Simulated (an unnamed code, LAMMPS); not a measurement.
**A faulty run on Zn2+ BF4- in dimethoxyethane and tetrahydrofuran at 540 K (85 atoms)**

Program: the unnamed code. The cell: 20 C, 8 O, 46 H, 2 B, 8 F and 1 Zn.

The input, input.yaml:

```yaml
crystal:
  lattice:
    - [10.20225, 0.0, 0.0]
    - [0.0, 10.20225, 0.0]
    - [0.0, 0.0, 10.20225]
  atoms:
    - { symbol: C, position: [0.195, 0.63248, 0.95566] }
    - { symbol: O, position: [0.16474, 0.76461, 0.99561] }
    - { symbol: C, position: [0.03668, 0.76357, 0.0645] }
    - { symbol: C, position: [0.93854, 0.82416, 0.96402] }
    - { symbol: O, position: [0.99755, 0.9373, 0.90858] }
    - { symbol: C, position: [0.9026, 0.00944, 0.83737] }
    - { symbol: H, position: [0.18684, 0.55035, 0.03307] }
    - { symbol: H, position: [0.28655, 0.62938, 0.9071] }
    - { symbol: H, position: [0.12679, 0.61831, 0.8721] }
    - { symbol: H, position: [0.04404, 0.8226, 0.15151] }
    - { symbol: H, position: [0.01031, 0.66997, 0.11366] }
    - { symbol: H, position: [0.84526, 0.84131, 0.00471] }
    - { symbol: H, position: [0.92461, 0.76716, 0.8756] }
    - { symbol: H, position: [0.84628, 0.935, 0.78092] }
    - { symbol: H, position: [0.95506, 0.07345, 0.77511] }
    - { symbol: H, position: [0.84731, 0.06182, 0.91653] }
    - { symbol: C, position: [0.8489, 0.33938, 0.11856] }
    - { symbol: O, position: [0.77335, 0.40381, 0.01834] }
    [... 61 atom lines left out ...]
    - { symbol: B, position: [0.08249, 0.30743, 0.48778] }
    - { symbol: F, position: [0.01605, 0.28575, 0.37112] }
    - { symbol: F, position: [0.07751, 0.43965, 0.51352] }
    - { symbol: F, position: [0.20796, 0.25933, 0.49813] }
    - { symbol: F, position: [0.99353, 0.26961, 0.58669] }
    - { symbol: Zn, position: [0.20404, 0.92055, 0.90201] }
kpoints:
  mp_grid: { grid: [1, 1, 1] }
hamiltonian:
  xc: pbe
  dispersion: d3bj
scf:
  occupations: { method: fixed }
  eigensolver:
    kind:
      support_functions: { accuracy: low, density_matrix: { truncated: {} } }
  max_iter: 60
output:
  forces: true
  eigenvalues: true
  populations: true
```

The run is started by

```console
> dft run input.yaml --threads 4 --pin off --max-ram 8192MiB --backend cpu --events-out ev --progress --plain --runs-dir out
```

Log:

```text
Error: 2 input errors — fix all and re-run
  1. scf.eigensolver.kind.support_functions.density_matrix.truncated with output.eigenvalues: true / output.band_residual_tolerance — output.eigenvalues: true solves for levels over bands that are not computed with a truncated density matrix; leave output.eigenvalues out, or use density_matrix: full
  2. scf.eigensolver.kind.support_functions.density_matrix.truncated with output.populations / output.dos.projected / output.hubbard — populations and occupation matrices are of bands that are not computed with a truncated density matrix; use density_matrix: full
```

Wall time 0.04 s (4 threads of Arm Neoverse N1, shared host); peak memory 0.032 GiB.

Q: Name the fault and the fix.

Levels asked of a truncated density matrix: support_functions.accuracy = "low" and support_functions.density_matrix.truncated = {}.

The fix is to ask for no levels or populations, or keep the full density matrix.

The program refused it before any cycle.

[Logs are printed without paths, hosts, clocks, repeated set-up lines and the standing remarks that a program may print on its own settings, such as how far it seeks lower states.]

[Hosts, paths, dates, database ids (printed as entryN), source tags and the programs' standing remarks are cut or masked in the printed files.]
